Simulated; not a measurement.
# How settings change the result for generalised stacking fault on (111) (glide set) of a Ge-Sn solid solution (48 atoms)

Aim: see how far forces, energy and pressure of generalised stacking fault on (111) (glide set) of a Ge-Sn solid solution (48 atoms) move when the settings change, and what each change costs. A setting counts as converged where the r.m.s. difference of forces stays under 1 % of the r.m.s. force.

Main program and level: unnamed code; Kohn-Sham DFT, PBE, PAW (set soft_2), plane waves.

Report form: the programs' logs are mostly left out.

### Step 1. Set-up

The cell holds 48 atoms: 34 Ge and 14 Sn. Its edges and angles: a = 8.334 Å, b = 7.218 Å, c = 20.806 Å, α = 90.0°, β = 80.4°, γ = 90.0°. It derives from Ge and Sn. Diamond-structure Ge lattice (a = 5.8932 Å, the value set for the mixture), cell with z along [111], 2 x 1 x 2 periods; the third cell vector is tilted by 0.833 of 1/2[1-10] and lengthened by 0.1 Å, so the cell holds one fault (glide set); displaced by a Gaussian of 0.01 Å; 14 of 48 Ge sites given to Sn at random (lattice constant by Vegard's rule between Ge and Sn).

Limits known from the start: The host structure and its lattice constant were typed by rule, without a check against the phase diagram.

### Step 2. Plane-wave single point

This run is the reference for what follows, at a cutoff of 420 eV.

input.yaml reads:

```yaml
crystal:
  lattice:
    - [8.33424, 0.0, 0.0]
    - [0.0, 7.21767, 0.0]
    - [3.47263, 0.0, 20.51464]
  atoms:
    - { symbol: Ge, position: [0.74355, 0.50103, 0.02077] }
    - { symbol: Sn, position: [0.68837, 0.4986, 0.14553] }
    - { symbol: Sn, position: [0.67411, 0.83367, 0.1874] }
    - { symbol: Ge, position: [0.62074, 0.83482, 0.31122] }
    - { symbol: Sn, position: [0.24347, 0.50103, 0.01994] }
    - { symbol: Ge, position: [0.1909, 0.49779, 0.14474] }
    - { symbol: Ge, position: [0.17049, 0.83304, 0.18564] }
    - { symbol: Ge, position: [0.11958, 0.83305, 0.31065] }
[... 36 atom lines left out ...]
    - { symbol: Sn, position: [0.64648, 0.66667, 0.84966] }
    - { symbol: Ge, position: [0.59132, 0.66691, 0.97539] }
    - { symbol: Ge, position: [0.89439, 0.16733, 0.85016] }
    - { symbol: Ge, position: [0.84582, 0.16854, 0.9739] }
kpoints:
  mp_grid: { grid: [2, 2, 1] }
hamiltonian:
  xc: pbe
scf:
  occupations: { method: gaussian, width: 0.025 }
output:
  forces: true
  stress: true
  populations: true
  dos:
    method: { smearing: { sigma: 0.08 } }
    de: 0.1
    projected: { site_lists: { Ge: [Ge], Sn: [Sn] } }
  eigenvalues: true
  write_density: true
  write_potential: true
  volumetric_format: npy
  elf: true
```

The run is started by

```console
> dft run input.yaml --threads 8 --pin off --max-ram 15872MiB --backend cpu --events-out ev --progress --plain --runs-dir out
```

Run time: 27 s. Hardware: 8 threads of Intel Xeon Platinum 8488C (Sapphire Rapids), shared host; peak memory 8.3 GiB.

Read from the output:

* free energy: -230352.2197 eV
* free energy per atom: -4799.0046 eV/atom
* SCF cycles: 10
* pressure: 7.513 GPa
* r.m.s. force component: 2.175 eV/Å
* longest force: 11.85 eV/Å
* Fermi energy: 8.372 eV
* levels partly filled by over 2 per cent: 2
* spilling of the projection: 0.001748

The r.m.s. force component of 2.2 eV/Å and the pressure of 7.5 GPa set the scale for the differences below.

### Step 3. Cutoff 200 eV

The basis is cut, and this run measures the price in accuracy. It goes from 420 to 200 eV.

Edit input.yaml of step 2 so:

```diff
@@ -22,5 +22,3 @@
   eigenvalues: true
-  write_density: true
-  write_potential: true
-  volumetric_format: npy
-  elf: true
+basis:
+  ecutwfc: "200 eV"
```

The job ended after 12 s (8 threads; peak memory 3.2 GiB; 88 s of CPU time).

The program notes that the cutoff lies under the one recommended for these potentials.

Forces differ from the reference by 164 meV/Å r.m.s., 7.6 % of their size, far over a tolerance of 1 %; the energy by +7601 meV/atom and the pressure by -1.4 GPa. The setting is coarser than the default on purpose.

### Step 4. Support functions high

With localised support functions most steps grow linearly with size, though the diagonalisation grows faster unless the density matrix is cut; this run measures error and cost at this size. The level high gives here a grid of 48×48×120 points and a radius of 5.27 Å.

This step: Kohn-Sham DFT, PBE, PAW (set soft_2), localised support functions (high).

input.yaml, the sections that differ from step 3:

```yaml
scf:
  occupations: { method: gaussian, width: 0.025 }
  eigensolver: { kind: { support_functions: { accuracy: high } } }
  mixing: { beta: 0.4 }
  max_iter: 150
output:
  forces: true
  stress: true
# crystal, kpoints, hamiltonian: as in step 3
# basis: removed
```

Elapsed: 3.2 min, on 8 threads; peak memory 5.7 GiB.

The program notes that the band table was not solved further than the SCF left it and it switched symmetry off.

Keys that differ from the reference: support_functions.accuracy = "high", scf.max_iter = 150 and scf.mixing.beta = 0.4.

Forces differ from the reference by 2.7 meV/Å r.m.s., 0.13 % of their size, well within a tolerance of 1 %; the energy by -1.5 meV/atom. It took 3.2 min and 21 cycles; the reference's time can't be set against it, since the two runs asked for unlike analyses.

### Step 5. Dispersion D3(BJ)

Semilocal functionals miss long-range dispersion, so a term for it is added. Such a term doesn't depend on the density, so the levels stay.

This step: Kohn-Sham DFT, PBE+D3(BJ), PAW (set soft_2), plane waves.

input.yaml, the sections that differ from step 4:

```yaml
hamiltonian:
  xc: pbe
  dispersion: d3bj
scf:
  occupations: { method: gaussian, width: 0.025 }
output:
  forces: true
  stress: true
  populations: true
  dos:
    method: { smearing: { sigma: 0.1 } }
    de: 0.1
    projected: { site_lists: { Ge: [Ge], Sn: [Sn] } }
  eigenvalues: true
# crystal, kpoints: as in step 4
```

It took 26 s on 8 threads; peak memory 8.3 GiB.

Forces differ from the reference by 51 meV/Å r.m.s., 2.3 % of their size; the pressure by -1.7 GPa.

### Step 6. Functional RPBE

This functional strengthens the gradient correction of exchange, which tends to weaken binding against PBE.

This step: Kohn-Sham DFT, RPBE, PAW (set soft_2), plane waves.

Edit input.yaml of step 5 so:

```diff
@@ -10,4 +10,3 @@
 hamiltonian:
-  xc: pbe
-  dispersion: d3bj
+  xc: rpbe
 scf:
@@ -19,3 +18,3 @@
   dos:
-    method: { smearing: { sigma: 0.1 } }
+    method: { smearing: { sigma: 0.15 } }
     de: 0.1
```

Elapsed: 28 s, on 8 threads; peak memory 8.3 GiB.

Forces differ from the reference by 45 meV/Å r.m.s., 2.1 % of their size; the pressure by +1.7 GPa.

### Step 7. Cutoff 250 eV

A lower cutoff means fewer plane waves; the question is what that does to the forces. It goes from 420 to 250 eV.

This step: Kohn-Sham DFT, PBE, PAW (set soft_2), plane waves.

input.yaml, the sections that differ from step 6:

```yaml
hamiltonian:
  xc: pbe
output:
  forces: true
  stress: true
  populations: true
  dos:
    method: { smearing: { sigma: 0.1 } }
    de: 0.1
    projected: { site_lists: { Ge: [Ge], Sn: [Sn] } }
  eigenvalues: true
basis:
  ecutwfc: "250 eV"
# crystal, kpoints, scf: as in step 6
```

Elapsed: 14 s, on 8 threads; peak memory 4.3 GiB; 1.8 min of CPU time.

Forces differ from the reference by 69 meV/Å r.m.s., 3.2 % of their size, over a tolerance of 1 %; the energy by +1033 meV/atom and the pressure by -0.79 GPa. The setting is coarser than the default on purpose.

### Step 8. Support functions medium

With localised support functions most steps grow linearly with size, though the diagonalisation grows faster unless the density matrix is cut; this run measures error and cost at this size. The level medium gives here a grid of 48×36×96 points and a radius of 4.41 Å.

This step: Kohn-Sham DFT, PBE, PAW (set soft_2), localised support functions (medium).

input.yaml, the sections that differ from step 7:

```yaml
scf:
  occupations: { method: gaussian, width: 0.025 }
  eigensolver: { kind: { support_functions: { accuracy: medium } } }
  mixing: { beta: 0.4 }
  max_iter: 150
output:
  forces: true
  stress: true
# crystal, kpoints, hamiltonian: as in step 7
# basis: removed
```

It took 58 s on 8 threads; peak memory 2.7 GiB.

Keys that differ from the reference: support_functions.accuracy = "medium", scf.max_iter = 150 and scf.mixing.beta = 0.4.

Forces differ from the reference by 1.7 meV/Å r.m.s., 0.078 % of their size, well within a tolerance of 1 %; the energy by -1.4 meV/atom. It took 58 s and 13 cycles; the reference's time can't be set against it, since the two runs asked for unlike analyses.

### Step 9. Other settings

This functional strengthens the gradient correction of exchange, which tends to weaken binding against PBE. Changed here: hamiltonian.xc = "revpbe", scf.eigensolver.kind = "davidson", scf.occupations.method = "cold" and scf.occupations.width = 0.1.

This step: Kohn-Sham DFT, revPBE, PAW (set soft_2), plane waves.

input.yaml, the sections that differ from step 8:

```yaml
hamiltonian:
  xc: revpbe
scf:
  occupations: { method: cold, width: 0.1 }
  eigensolver: { kind: davidson }
output:
  forces: true
  stress: true
  populations: true
  dos:
    method: { smearing: { sigma: 0.15 } }
    de: 0.1
    projected: { site_lists: { Ge: [Ge], Sn: [Sn] } }
  eigenvalues: true
# crystal, kpoints: as in step 8
```

It took 39 s on 8 threads; peak memory 8.8 GiB.

Forces differ from the reference by 35 meV/Å r.m.s., 1.6 % of their size; the pressure by +1.2 GPa. It took 39 s and 10 cycles; the reference's time can't be set against it, since the two runs asked for unlike analyses.

### Step 10. Cost against change

Each row is set against the plane-wave reference (Kohn-Sham DFT, PBE, PAW (set soft_2), plane waves; r.m.s. force component 2.17 eV/Å). Energies are set beside the reference only for runs with its functional, potentials and electron count. The program adds a Pulay correction for the finite basis to its stress, so pressure follows the cutoff otherwise than in a code without one. Times are for 8 threads of Intel Xeon Platinum 8488C (Sapphire Rapids), shared host. The reference's time includes the DOS, ELF and grids, which some other runs skip.

| run | Δ force, r.m.s. (meV/Å) | share of r.m.s. force (%) | Δ energy (meV/atom) | Δ pressure (GPa) | cycles | time | host memory (GiB) |
| --- | --- | --- | --- | --- | --- | --- | --- |
| reference | - | - | - | - | 10 | 27 s | 8.3 |
| cutoff 200 eV | 164 | 7.56 | 7601 | -1.38 | 13 | 12 s | 3.2 |
| support functions high | 2.74 | 0.126 | -1.46 | -0.0072 | 21 | 3.2 min | 5.7 |
| dispersion D3(BJ) | 51.1 | 2.35 | - | -1.72 | 10 | 26 s | 8.3 |
| functional RPBE | 44.8 | 2.06 | - | 1.68 | 11 | 28 s | 8.3 |
| cutoff 250 eV | 69.4 | 3.19 | 1033 | -0.793 | 10 | 14 s | 4.3 |
| support functions medium | 1.69 | 0.0776 | -1.42 | -0.0022 | 13 | 58 s | 2.7 |
| hamiltonian.xc = "revpbe", scf.eigensolver.kind = "davidson", scf.occupations.method = "cold" and scf.occupations.width = 0.1 | 34.7 | 1.60 | - | 1.21 | 10 | 39 s | 8.8 |

### Step 11. The reference in detail

The comparisons rest on this run, so its electronic structure is set out here.

Neighbours are counted within 2.93 Å (Ge-Ge), 3.03 Å (Ge-Sn), 2.84 Å (Sn-Sn).

Length of the force by element and coordination:

| element | coordination | atoms | mean length of the force (eV/Å) | spread | least | most |
| --- | --- | --- | --- | --- | --- | --- |
| Ge | all | 34 | 2.29 | 2.87 | 0.0735 | 11.8 |
| Ge | 3 | 6 | 7.90 | 2.71 | 5.81 | 11.8 |
| Ge | 4 | 28 | 1.09 | 0.511 | 0.0735 | 1.65 |
| Sn | all | 14 | 2.75 | 2.88 | 0.125 | 9.88 |
| Sn | 3 | 2 | 9.66 | 0.222 | 9.44 | 9.88 |
| Sn | 4 | 12 | 1.60 | 0.618 | 0.125 | 2.19 |

Löwdin charges by element and coordination (they lack the spilled electrons, 0.024 e an atom on average):

| element | coordination | atoms | mean charge (e) | spread | least | most |
| --- | --- | --- | --- | --- | --- | --- |
| Ge | all | 34 | -0.065 | 0.0606 | -0.207 | 0.034 |
| Ge | 3 | 6 | -0.0653 | 0.0441 | -0.099 | 0.0259 |
| Ge | 4 | 28 | -0.0649 | 0.0636 | -0.207 | 0.034 |
| Sn | all | 14 | 0.242 | 0.0506 | 0.162 | 0.329 |
| Sn | 3 | 2 | 0.213 | 0.0419 | 0.171 | 0.255 |
| Sn | 4 | 12 | 0.246 | 0.0503 | 0.162 | 0.329 |

Density of states as counts of states in windows of 1 eV (from the Fermi level), total and the larger projections:

| from (eV) | to (eV) | total | Ge p | Sn p | Ge s | Sn s |
| --- | --- | --- | --- | --- | --- | --- |
| -18 | -13 | 0.0 | 0.0 | 0.0 | 0.0 | 0.0 |
| -13 | -12 | 0.5 | 0.0 | 0.0 | 0.3 | 0.2 |
| -12 | -11 | 9.3 | 1.1 | 0.7 | 5.3 | 2.0 |
| -11 | -10 | 17.9 | 2.9 | 1.6 | 10.1 | 3.2 |
| -10 | -9 | 16.8 | 3.2 | 1.6 | 8.9 | 2.9 |
| -9 | -8 | 6.3 | 1.5 | 0.7 | 3.0 | 1.1 |
| -8 | -7 | 16.5 | 4.7 | 2.4 | 7.1 | 2.1 |
| -7 | -6 | 12.6 | 4.0 | 1.8 | 4.5 | 2.1 |
| -6 | -5 | 7.0 | 2.5 | 1.0 | 2.2 | 1.2 |
| -5 | -4 | 7.9 | 3.3 | 1.6 | 1.9 | 1.0 |
| -4 | -3 | 28.7 | 18.7 | 7.5 | 1.5 | 0.7 |
| -3 | -2 | 31.4 | 22.6 | 7.6 | 0.7 | 0.3 |
| -2 | -1 | 27.5 | 19.8 | 6.7 | 0.5 | 0.2 |
| -1 | 0 | 9.6 | 6.5 | 2.1 | 0.7 | 0.2 |
| 0 | 1 | 10.3 | 4.7 | 1.8 | 2.7 | 0.6 |
| 1 | 2 | 26.3 | 13.0 | 4.7 | 5.2 | 1.8 |
| 2 | 3 | 28.8 | 14.6 | 5.1 | 4.1 | 2.3 |
| 3 | 4 | 29.1 | 16.6 | 6.0 | 1.7 | 1.1 |

The curve was stored every 0.10 eV, coarse against its broadening of 0.08 eV, so these counts are rough.

Between -26 and -18 eV lie 480 more states.

The levels nearest the highest filled one (over half full), pooled over k-points and spins:

| level less the highest filled one (eV) | occupation |
| --- | --- |
| -0.267 | 2 |
| -0.134 | 2 |
| -0.0742 | 2 |
| -0.0431 | 2.00 |
| -0.038 | 2.00 |
| 0 | 1.61 |
| 0.0301 | 0.397 |
| 0.0912 | 0 |
| 0.137 | 0 |
| 0.303 | 0 |
| 0.368 | 0 |
| 0.456 | 0 |

Valence density in the ca plane at fractional y = 0.000, with atoms of Ge and Sn within 0.2 Å of it. It is the smooth field of the valence electrons, not physical close to the nuclei.

Ten steps, logarithmic in the rise over the least value, from '0' (0 e/Å³) to '9' (39 e/Å³), each cell a mean:
```
69731136763100000000000000001000000000000000
34321136764100000000000000001110000000000000
11110113553100000000000000012332100111110000
10000001221100000000000000014664211233210000
00000000111000000000000000014776312356421000
00000000001000000000000000013565212477631000
00000000001000000000000000011333111356531000
00000000000000000111100000001111000134321000
11100000011000000111110000000000000011110000
45311011111000000011100000000000000000100000
89721113431000000000000000000000000000000000
79731127973100000000000000000000000000000000
34321126983100000000000000001110000000000000
11110013542100000000000000012221000011100000
11000001111000000000000000013774111122110000
00000000011000000000000000014896211367410000
00000000000000000000000000012675211489620000
00000000000000000011000000001222111268520000
00000000000000000111100000001110000123210000
11100000110000000111110000000000000011110000
45311011211000000011110000000000000000000000
79721124542100000000000000000000000000000000
```
Columns run along c (16.0 Å, from fractional 0.00 to 0.77 of the cell), rows up along a (8.3 Å). Atoms in or near the plane, at fractional coordinates: Ge at (0.02, 0.49), Ge at (0.15, 0.44), Ge at (0.02, 0.99), Sn at (0.15, 0.94), Ge at (0.52, 0.28), Ge at (0.64, 0.23), Sn at (0.52, 0.78), Sn at (0.64, 0.73).

Electrostatic potential energy in the ca plane at fractional y = 0.000, with atoms of Ge and Sn within 0.2 Å of it. With pseudopotentials it is smooth inside the atoms' cores, unlike the true potential.

Ten even steps from '0' (-27 eV) to '9' (12 eV), each cell a mean:
```
00026649995689999999999999998899999999888999
21147748996589999999999999987678999999888999
76678855774689999999999999864555788777889999
88999986545799999999999999856996577545578999
99999998878899999999999999857999465589658999
99999999988889999999999999865898465699947999
99999999988789999999999999986554576589846999
99999999988889999888899999998767888645557999
55789998888889999888889999988899999876678999
00268986678999999988889999888999999998889999
00037851025899999999999999988999999999988999
00027730002799999999999999999999999999888999
21148840001699999999999999998788999999988999
66678862013799999999999999974335899888899999
88899987557899999999999999861001688533689999
89999999888999999999999999961000486200168999
99999999999999999999999999973000486100038999
99999999998899999888899999987434687300038999
88999999988899999887889999998878898742368999
55789988888899999887788999989999999987789999
10268865567899999888888999888999999999999999
00037746755899999999889999988999999999988999
```
Columns run along c (16.0 Å, from fractional 0.00 to 0.77 of the cell; values clipped at the 3rd and 97th percentile), rows up along a (8.3 Å). Atoms in or near the plane, at fractional coordinates: Ge at (0.02, 0.49), Ge at (0.15, 0.44), Ge at (0.02, 0.99), Sn at (0.15, 0.94), Ge at (0.52, 0.28), Ge at (0.64, 0.23), Sn at (0.52, 0.78), Sn at (0.64, 0.73).

Forces differ by site in this geometry: Ge atoms with 3 neighbours bear 7.9 eV/Å on average, against 1.1 eV/Å for those with 4. Mean Löwdin charges: Ge -0.07, Sn +0.24 e. Charges this small depend on the projection, at times even in sign. Within 0.4 eV of the Fermi level the largest share is Ge p (54 % of the projected weight).

(Part 1 of 2 ends here.)

[Logs are printed without paths, hosts, clocks, repeated set-up lines and the standing remarks that a program may print on its own settings, such as how far it seeks lower states.]

[Hosts, paths, dates, database ids (printed as entryN), source tags and the programs' standing remarks are cut or masked in the printed files.]
